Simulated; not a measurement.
# GeS2 monolayer (2H): energy less the reference against strain, fitted and tested on a withheld row

System: GeS2 monolayer (2H), 1 Ge and 2 S in the cell. From the study “GeS2 monolayer (2H): modes against uniaxial strain along a, the zigzag direction, with the width clamped”.

Method: DFT PBE, scalar-relativistic, plane waves, PAW; PAW set soft_1. Settings shared by all rows: cutoff 420 eV, 15×15×1 k-mesh. The width is clamped, so the contraction across the strain that a free sheet shows is left out. The starting cell was built on a prototype and not taken from a measurement. Only the zone centre was solved, so an instability at another wavevector cannot show here.

Energies are extrapolated to zero smearing, and E0 is that at rest; imaginary frequencies occur in the series; the cell is clamped and the atoms are relaxed; all runs use 15×15×1 k points and Methfessel-Paxton smearing of 0.2 eV.

Results; the value marked ? is withheld:

| strain (%) | energy less the reference (meV/atom) |
| --- | --- |
| -3 | 9.29 |
| -2 | 4.10 |
| -1 | 1.03 |
| 0 | 0.00 |
| 1 | 0.88 |
| 2 | ? |
| 3 | 7.87 |
| 4 | 13.75 |
| 5 | 21.09 |

Fit the rows given and predict the energy less the reference at strain = 2 %.

**Law.** Counted from rest, the energy starts with the square of the strain, and a cubic term holds the first anharmonic part. In symbols, E = c2 x² + c3 x³, x in %, with energy less the reference in meV/atom.

**Fit.** Least squares on 7 rows gives c2 = 0.95909 and c3 = -0.023704.

| strain (%) | computed | fit | computed − fit |
| --- | --- | --- | --- |
| -3 | 9.29 | 9.272 | 0.018 |
| -2 | 4.10 | 4.026 | 0.074 |
| -1 | 1.03 | 0.983 | 0.047 |
| 1 | 0.88 | 0.935 | -0.055 |
| 3 | 7.87 | 7.992 | -0.122 |
| 4 | 13.75 | 13.828 | -0.078 |
| 5 | 21.09 | 21.014 | 0.076 |

The cubic term is negative, so stretching costs less than compression of the same size.

**Prediction.** At strain = 2 % the law predicts 3.647 meV/atom. The computed value is 3.54 meV/atom, 0.107 below the prediction. The row lies between fitted rows, so this is an interpolation. The miss is 1.5 times the rms residual of the fit, 0.074.

Wall times in the study that this comes from, which may hold more runs than are used here (PBE, GeS2, 3 atoms, k-mesh 15×15×1, cutoff 420 eV), all on 4 threads of Arm Neoverse V1, shared host:

| run | runs | wall time |
| --- | --- | --- |
| cell relaxation | 2 | 23 to 31 s each |
| DFPT phonons | 9 | 42 to 74 s each |
| relaxation of atoms | 8 | 31 to 49 s each |

[Hosts, paths, dates, database ids (printed as entryN), source tags and the programs' standing remarks are cut or masked in the printed files.]
